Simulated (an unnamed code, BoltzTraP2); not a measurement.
# Strain and the band edges of LiTlF2 (invented, alpha-NaFeO2 type)

What does a small strain do to the gap and valleys of LiTlF2 (invented, alpha-NaFeO2 type)? The cell was relaxed beforehand at this level; its volume lies 7.8 % under that of the starting entry.

Program: the unnamed code. Level of theory: DFT PBEsol, scalar-relativistic, plane waves, PAW. Results are calculated unless marked as measured.

**1. Set-up**

It takes space group R-3m (No. 166, trigonal). The conventional cell has a = 3.249 Å, b = 3.249 Å, c = 18.029 Å, α = 90.00°, β = 90.00°, γ = 120.00°. Li has 6 F at 2.16 Å nearest. Nearest to Tl lie 6 F at 2.70 Å. Nearest to F lie 3 Li at 2.16 Å. Farther neighbours and most contacts between anions are not listed.

**2. Tight relaxation**

The runs that follow take small differences, which need a base closer to rest than an ordinary relaxation gives.

Contents of input.yaml:

```yaml
crystal:
  lattice:
    - [1.6247421522, 0.938045319, 6.009651161]
    - [-1.6247421522, 0.938045319, 6.009651161]
    - [0.0, -1.8760906379, 6.009651161]
  atoms:
    - { symbol: Li, position: [1.0, 0.0, 0.0] }
    - { symbol: Tl, position: [0.5, 0.5, 0.5] }
    - { symbol: F, position: [0.2745153569, 0.2745153569, 0.2745153569] }
    - { symbol: F, position: [0.7254846431, 0.7254846431, 0.7254846431] }
kpoints:
  mp_grid: { grid: [12, 12, 12] }
hamiltonian:
  xc: pbesol
scf:
  occupations: { method: fixed }
output:
  forces: true
  stress: true
  eigenvalues: true
relax:
  adjacent_minimum: "off"
  f_tol: 0.001
  max_steps: 60
  cell: { stress_tol: 0.01 }
```

Launch:

```sh
$ dft run input.yaml --threads 2 --pin off --max-ram 5120MiB --backend cpu --events-out ev --progress --plain --runs-dir out
```

Numbers of over 12 decimals in the logs are rounded to 6 here.

The log of the run:

```text
[...]
cell:  # Å, volume = 54.9316 Å³
    - [1.623847, 0.937528, 6.013700]
    - [-1.623847, 0.937528, 6.013700]
    - [0, -1.875057, 6.013700]
  atoms:
    - { symbol: Li, position: [1.0, 5.551115123125783e-17, 5.551115123125783e-17] }
    - { symbol: Tl, position: [0.500000, 0.500000, 0.500000] }
    - { symbol: F, position: [0.274508, 0.274508, 0.274508] }
    - { symbol: F, position: [0.725492, 0.725492, 0.725492] }
[key lines of the parts left out:]
SCF converged after 6 iterations
Free energy (F): -13102.591798 eV
Fermi energy:    5.381146 eV
P = ⅓ Tr σ = -0.0028 GPa (-0.028 kbar)
```

Wall time 26 s (2 threads of Intel Xeon Platinum 8259CL at 2.50GHz (Skylake/Cascade Lake), shared host); peak memory 0.53 GiB; 51 s of CPU time.

Relaxation path:

```
step  energy less that of the first step (eV)  largest force component (eV/Å)  pressure (GPa)  volume (Å³)
   1                                   0.0000                          0.0001           -0.01        54.96
   2                                   0.0000                          0.0007           -0.01        54.94
   3                                  -0.0001                          0.0009            0.00        54.93
   4                                  -0.0001                          0.0002            0.00        54.93
  5*                                   0.0000                          0.0002            0.00        54.93
```

Relaxation steps marked * repeat the geometry before them on a plane-wave basis chosen anew for their cell, so energy and pressure can jump there.

Forces are held to the 12 operations that the run works with; a distortion that breaks them can't arise in this run.

```
conventional cell, symmetrised  before   after  change
                         a (Å)   3.249   3.248  -0.1 %
                         b (Å)   3.249   3.248  -0.1 %
                         c (Å)  18.029  18.041  +0.1 %
              volume (Å³/atom)   13.74   13.73  -0.0 %
```

The relaxed structure:

```xyz
4
Lattice="1.6238 0.9375 6.0137 -1.6238 0.9375 6.0137 0.0000 -1.8751 6.0137" Properties=species:S:1:pos:R:3 pbc="T T T"
Li    1.6238    0.9375    6.0137
Tl    0.0000    0.0000    9.0206
F     0.0000    0.0000    4.9524
F     0.0000    0.0000   13.0887
```

Numbers from this step:

```yaml
free_energy: -13102.5918 eV
pressure: -0.002810 GPa
energy_per_atom: -3275.6479 eV
volume_per_atom: 13.73 Å³
vbm_k: 0, 0.25, -0.3333
cbm_k: 0, -0.5, -0.5
gap_on_the_ground_state_mesh: 1.437 eV
direct_gap_on_the_ground_state_mesh: 1.989 eV
```

**3. Curvature at the band edges**

The curvature is taken from levels at small steps around each extremum, in 13 directions and at two step lengths.

Contents of input.yaml:

```yaml
crystal:
  lattice:
    - [1.6238469423, 0.9375284693, 6.0137002556]
    - [-1.6238469423, 0.9375284693, 6.0137002556]
    - [0.0, -1.8750569385, 6.0137002556]
  atoms:
    - { symbol: Li, position: [1.0, 0.0, 0.0] }
    - { symbol: Tl, position: [0.5, 0.5, 0.5] }
    - { symbol: F, position: [0.274508195, 0.274508195, 0.274508195] }
    - { symbol: F, position: [0.725491805, 0.725491805, 0.725491805] }
kpoints:
  mp_grid: { grid: [12, 12, 12] }
hamiltonian:
  xc: pbesol
scf:
  occupations: { method: gaussian, width: 0.01 }
  n_extra_bands: 10
output:
  eigenvalues: true
  eigenstates:
    kpoints:
      - [0.0, -0.5, -0.5]
      - [0.002067546, -0.502067546, -0.5]
      - [0.001193698, -0.498806302, -0.502387397]
      - [0.007656881, -0.492343119, -0.492343119]
      - [0.002306048, -0.500617904, -0.501688144]
      - [0.000617904, -0.502306048, -0.498311856]
      - [0.006876208, -0.496047743, -0.494585768]
      - [-0.003952257, -0.506876208, -0.505414232]
      [... 98 more points cut here ...]
checkpoint:
  read: start.run
  write: ck
  compress: false
  write_wavefunctions: false
  write_every: 100000
```

The log of the run:

```text
Warning: checkpoint.read: basis.xc_grid differs: saved 2, current 1 (points along each axis for each point of the dense box; where the key is left out runs that use forces, runs that use the stress, dielectric runs by a finite field, finite-displacement phonons, runs of phonons.displacement_patterns under a GGA or a meta-GGA, phonons by method: dfpt, dielectric runs by the response, runs on support functions, runs on [...]
[...]
--- Band table (eV; the first three rows and the last of 189) ---
  k-point 0: bands = [... 11 lower, 3.3876, 3.4574, 3.5058, 3.5058, 9.6658, 13.9411, 18.0774, 18.1793, ... 6 higher]
  k-point 1: bands = [... 11 lower, 3.3470, 3.4120, 3.5090, 3.8224, 9.8312, 14.0652, 17.0260, 17.8996, ... 6 higher]
  k-point 2: bands = [... 11 lower, 3.2574, 3.4416, 3.4951, 4.1386, 10.2820, 14.4179, 14.6596, 17.1304, ... 6 higher]
  k-point 188: bands = [... 11 lower, 3.3037, 3.5885, 3.5885, 4.7162, 8.8474, 14.7098, 17.0348, 18.5982, ... 6 higher]
[key lines of the parts left out:]
SCF converged after 6 iterations
Free energy (F): -13102.591864 eV
Fermi energy:    6.099914 eV
```

Run time: 7.8 s. Hardware: 2 threads; peak memory 0.53 GiB.

Numbers from this step:

- free energy: -13102.5919 eV
- energy per atom: -3275.6480 eV
- gap: 1.406 eV
- least direct gap at the extrema: 1.989 eV

Principal masses from central differences at 0.008 and 0.03 1/Å; none where several bands meet, where no mass tensor could be fitted or where the gap at the point is too small for a parabola. Band extrema:

```
      band              point      k1      k2       k3  valleys in the zone  degeneracy  E - E_VBM (eV)  direct gap there (eV)  m1 (m_e)  m2 (m_e)  m3 (m_e)  DOS mass of one valley (m_e)  conductivity mass (m_e)  non-parabolicity (1/eV)
conduction                  F       0    -0.5     -0.5                    3           1           1.406                  1.989     0.118     0.604     0.938                         0.406                    0.268                     0.39
   valence  (0.09,0.44,-0.19)  0.0893  0.4382  -0.1856                   12           1               0                  2.973     0.501      1.17      55.8                           3.2                     1.05                        -
```

The refined gap is 1.406 eV, 32 meV under the value on the ground-state mesh, which misses an extremum. Spin–orbit coupling is left out, and with these heavy atoms it can move the edges and change the masses.

**4. Strained cell: uniform, +0.5 %**

Uniform scaling of the cell gives the volume potentials and the stiffness against it.

The cell differs from the one that the last finished run ended in (a 6.299 → 6.331 Å, b 6.299 → 6.331 Å, c 6.299 → 6.331 Å).

Contents of input.yaml:

```yaml
crystal:
  lattice:
    - [1.631966177, 0.9422161116, 6.0437687568]
    - [-1.631966177, 0.9422161116, 6.0437687568]
    - [0.0, -1.8844322232, 6.0437687568]
  atoms:
    - { symbol: Li, position: [1.0, 0.0, 0.0] }
    - { symbol: Tl, position: [0.5, 0.5, 0.5] }
    - { symbol: F, position: [0.274508195, 0.274508195, 0.274508195] }
    - { symbol: F, position: [0.725491805, 0.725491805, 0.725491805] }
kpoints:
  mp_grid: { grid: [9, 9, 9] }
hamiltonian:
  xc: pbesol
scf:
  occupations: { method: gaussian, width: 0.01 }
  n_extra_bands: 7
output:
  forces: true
  stress: true
  eigenvalues: true
  eigenstates:
    kpoints:
      - [0.0, 0.5, 0.5]
      - [0.5, 0.0, 0.5]
      - [0.5, 0.5, 0.0]
      - [-0.089325028, -0.438185822, 0.185646726]
      - [-0.089325028, 0.185646726, -0.438185822]
      - [-0.438185822, -0.089325028, 0.185646726]
      - [0.185646726, -0.089325028, -0.438185822]
      - [-0.438185822, 0.185646726, -0.089325028]
      - [0.185646726, -0.438185822, -0.089325028]
  write_potential: true
  volumetric_format: npy
relax:
  adjacent_minimum: "off"
  f_tol: 0.002
  max_steps: 30
```

The log of the run:

```text
[...]
--- Relaxed structure (3 steps of the walk, 3 accepted, 0 SCFs on fresh bases) ---
  F+E_penalty+E_count = -13102.58985301 eV   max|allowed force component| = 3.532e-5 eV/Å
  atoms:
    - { symbol: Li, position: [1.0, 5.551115123125783e-17, 0.0] }
    - { symbol: Tl, position: [0.5, 0.5, 0.5] }
    - { symbol: F, position: [0.274195, 0.274195, 0.274195] }
    - { symbol: F, position: [0.725805, 0.725805, 0.725805] }
[key lines of the parts left out:]
SCF converged after 6 iterations
Free energy (F): -13102.589853 eV
Fermi energy:    6.046325 eV
P = ⅓ Tr σ = -0.7205 GPa (-7.205 kbar)
```

Run time: 9 s. Hardware: 2 threads; peak memory 0.46 GiB; 17 s of CPU time.

Relaxation path:

```
step  energy less that of the first step (eV)  largest force component (eV/Å)
   1                                   0.0000                          0.0410
   2                                  -0.0002                          0.0120
   3                                  -0.0002                          0.0000
```

The run keeps the 12 symmetry operations that it works with, so distortions that break them were not tested.

Final coordinates:

```xyz
4
Lattice="1.6320 0.9422 6.0438 -1.6320 0.9422 6.0438 0.0000 -1.8844 6.0438" Properties=species:S:1:pos:R:3 pbc="T T T"
Li    1.6320    0.9422    6.0438
Tl    0.0000    0.0000    9.0657
F     0.0000    0.0000    4.9715
F     0.0000    0.0000   13.1598
```

From the run's Fermi level; bands 1 to 15 are filled. Levels at the listed points:

```
     k1       k2       k3  band 13 (eV)  band 14 (eV)  band 15 (eV)  band 16 (eV)  band 17 (eV)  band 18 (eV)
      0      0.5      0.5        -2.697         -2.67        -1.416        0.6251         6.502         8.191
    0.5        0      0.5        -2.697         -2.67        -1.416        0.6251         6.502         8.191
    0.5      0.5        0        -2.697         -2.67        -1.416        0.6251         6.502         8.191
-0.0893  -0.4382   0.1856        -3.226        -2.944       -0.8444         2.164         3.557          7.18
-0.0893   0.1856  -0.4382        -3.226        -2.944       -0.8444         2.164         3.557          7.18
-0.4382  -0.0893   0.1856        -3.226        -2.944       -0.8444         2.164         3.557          7.18
 0.1856  -0.0893  -0.4382        -3.226        -2.944       -0.8444         2.164         3.557          7.18
-0.4382   0.1856  -0.0893        -3.226        -2.944       -0.8444         2.164         3.557          7.18
 0.1856  -0.4382  -0.0893        -3.226        -2.944       -0.8444         2.164         3.557          7.18
```

The pressure is -0.72 GPa.

From the first step to the last the energy fell by 0.000 eV, and the largest move was 0.006 Å (F3 and 1 other atom alike).

**5. Strained cell: uniform, -0.5 %**

The same strain reversed: the difference of the two runs gives the linear term.

The cell differs from the one that the last finished run ended in (a 6.331 → 6.268 Å, b 6.331 → 6.268 Å, c 6.331 → 6.268 Å).

Edit input.yaml of step 4 so:

```diff
@@ -2,5 +2,5 @@
   lattice:
-    - [1.631966177, 0.9422161116, 6.0437687568]
-    - [-1.631966177, 0.9422161116, 6.0437687568]
-    - [0.0, -1.8844322232, 6.0437687568]
+    - [1.6157277076, 0.9328408269, 5.9836317543]
+    - [-1.6157277076, 0.9328408269, 5.9836317543]
+    - [0.0, -1.8656816538, 5.9836317543]
   atoms:
```

The log of the run:

```text
[...]
Crystal: 4 atoms, lattice volume = 54.112 Å³
Basis set: ecut = 420 eV, 1057 PW (Γ), FFT grids on a1−a2, a2, −a2+a3, exchange–correlation on 48×90×48 points (8 copies of the dense FFT grid, shifted against one another)
Bands: 22, of which v1, the nominal top of the filled ones, is band 15 counted from 1 (14 counted from 0)
Symmetry: 12 space group operations
[...]
--- Relaxed structure (3 steps of the walk, 3 accepted, 0 SCFs on fresh bases) ---
  F+E_penalty+E_count = -13102.58984725 eV   max|allowed force component| = 2.602e-5 eV/Å
  atoms:
    - { symbol: Li, position: [1.0, 5.551115123125783e-17, 0.0] }
    - { symbol: Tl, position: [0.5, 0.5, 0.5] }
    - { symbol: F, position: [0.274816, 0.274816, 0.274816] }
    - { symbol: F, position: [0.725184, 0.725184, 0.725184] }
[key lines of the parts left out:]
SCF converged after 6 iterations
Free energy (F): -13102.589847 eV
Fermi energy:    6.415007 eV
P = ⅓ Tr σ = 0.7735 GPa (7.735 kbar)
```

Run time: 8.7 s. Hardware: 2 threads; peak memory 0.46 GiB; 17 s of CPU time.

Relaxation path:

```
step  energy less that of the first step (eV)  largest force component (eV/Å)
   1                                   0.0000                          0.0432
   2                                  -0.0002                          0.0110
   3                                  -0.0002                          0.0000
```

Forces are held to the 12 operations that the run works with; a distortion that breaks them can't arise in this run.

Final coordinates:

```xyz
4
Lattice="1.6157 0.9328 5.9836 -1.6157 0.9328 5.9836 0.0000 -1.8657 5.9836" Properties=species:S:1:pos:R:3 pbc="T T T"
Li    1.6157    0.9328    5.9836
Tl    0.0000    0.0000    8.9754
F     0.0000    0.0000    4.9332
F     0.0000    0.0000   13.0177
```

From the run's Fermi level; bands 1 to 15 are filled. Levels at the listed points:

```
     k1       k2       k3  band 13 (eV)  band 14 (eV)  band 15 (eV)  band 16 (eV)  band 17 (eV)  band 18 (eV)
      0      0.5      0.5        -2.744        -2.728         -1.38        0.5546           6.6         8.328
    0.5        0      0.5        -2.744        -2.728         -1.38        0.5546           6.6         8.328
    0.5      0.5        0        -2.744        -2.728         -1.38        0.5546           6.6         8.328
-0.0893  -0.4382   0.1856        -3.299        -3.005       -0.7855          2.15         3.588         7.285
-0.0893   0.1856  -0.4382        -3.299        -3.005       -0.7855          2.15         3.588         7.285
-0.4382  -0.0893   0.1856        -3.299        -3.005       -0.7855          2.15         3.588         7.285
 0.1856  -0.0893  -0.4382        -3.299        -3.005       -0.7855          2.15         3.588         7.285
-0.4382   0.1856  -0.0893        -3.299        -3.005       -0.7855          2.15         3.588         7.285
 0.1856  -0.4382  -0.0893        -3.299        -3.005       -0.7855          2.15         3.588         7.285
```

The pressure is 0.77 GPa.

**6. Strained cell: along x, +0.5 %**

A stretch along x gives the potentials and stresses for that axis.

Edit input.yaml of step 5 so:

```diff
@@ -2,5 +2,5 @@
   lattice:
-    - [1.6157277076, 0.9328408269, 5.9836317543]
-    - [-1.6157277076, 0.9328408269, 5.9836317543]
-    - [0.0, -1.8656816538, 5.9836317543]
+    - [1.631966177, 0.9375284693, 6.0137002556]
+    - [-1.631966177, 0.9375284693, 6.0137002556]
+    - [0.0, -1.8750569385, 6.0137002556]
   atoms:
```

The log of the run:

```text
[...]
Crystal: 4 atoms, lattice volume = 55.206 Å³
Basis set: ecut = 420 eV, 1095 PW (Γ), FFT grids on a1−a2, a2, −a2+a3, exchange–correlation on 48×90×48 points (8 copies of the dense FFT grid, shifted against one another)
Bands: 22, of which v1, the nominal top of the filled ones, is band 15 counted from 1 (14 counted from 0)
Symmetry: 4 space group operations
[...]
--- Relaxed structure (4 steps of the walk, 4 accepted, 0 SCFs on fresh bases) ---
  F+E_penalty+E_count = -13102.59153737 eV   max|allowed force component| = 3.069e-4 eV/Å
  atoms:
    - { symbol: Li, position: [1.0, 1.1102230246251565e-16, 5.551115123125783e-17] }
    - { symbol: Tl, position: [0.500000, 0.500000, 0.500000] }
    - { symbol: F, position: [0.273175, 0.273175, 0.276954] }
    - { symbol: F, position: [0.726825, 0.726825, 0.723046] }
[key lines of the parts left out:]
SCF converged after 6 iterations
Free energy (F): -13102.591537 eV
Fermi energy:    6.174393 eV
P = ⅓ Tr σ = -0.2201 GPa (-2.201 kbar)
```

The job ended after 27 s (2 threads; peak memory 0.55 GiB; 52 s of CPU time).

Relaxation path:

```
step  energy less that of the first step (eV)  largest force component (eV/Å)
   1                                   0.0000                          0.0101
   2                                   0.0000                          0.0079
   3                                  -0.0001                          0.0046
   4                                  -0.0001                          0.0003
```

Forces are held to the 4 operations that the run works with; a distortion that breaks them can't arise in this run.

The relaxed structure:

```cif
data_structure
_symmetry_space_group_name_H-M 'P 1'
_symmetry_Int_Tables_number 1
_cell_length_a 6.3013
_cell_length_b 6.3013
_cell_length_c 6.2992
_cell_angle_alpha 29.910
_cell_angle_beta 29.910
_cell_angle_gamma 30.020
_cell_volume 55.21
loop_
_atom_site_label
_atom_site_type_symbol
_atom_site_fract_x
_atom_site_fract_y
_atom_site_fract_z
_atom_site_occupancy
Li1 Li 0.00000 0.00000 0.00000 1
Tl2 Tl 0.50000 0.50000 0.50000 1
F3 F 0.27317 0.27317 0.27695 1
F4 F 0.72683 0.72683 0.72305 1
```

From the run's Fermi level; bands 1 to 15 are filled. Levels at the listed points:

```
     k1       k2       k3  band 13 (eV)  band 14 (eV)  band 15 (eV)  band 16 (eV)  band 17 (eV)  band 18 (eV)
      0      0.5      0.5        -2.716        -2.694        -1.418        0.6117         6.518         8.261
    0.5        0      0.5        -2.716        -2.694        -1.418        0.6117         6.518         8.261
    0.5      0.5        0        -2.719        -2.701        -1.385        0.6069         6.538         8.152
-0.0893  -0.4382   0.1856        -3.255        -2.971       -0.8304          2.16         3.578         7.204
-0.0893   0.1856  -0.4382        -3.257        -2.966       -0.8206         2.159         3.557         7.212
-0.4382  -0.0893   0.1856        -3.255        -2.971       -0.8304          2.16         3.578         7.204
 0.1856  -0.0893  -0.4382        -3.257        -2.966       -0.8206         2.159         3.557         7.212
-0.4382   0.1856  -0.0893        -3.257        -2.972       -0.8338         2.175          3.57           7.2
 0.1856  -0.4382  -0.0893        -3.257        -2.972       -0.8338         2.175          3.57           7.2
```

(Part 1 of 2 ends here.)

[Launcher and loader lines and one remark on files are left out of these logs.]

[Logs are printed without paths, hosts, clocks, repeated set-up lines and the standing remarks that a program may print on its own settings, such as how far it seeks lower states.]

[Hosts, paths, dates, database ids (printed as entryN), source tags and the programs' standing remarks are cut or masked in the printed files.]
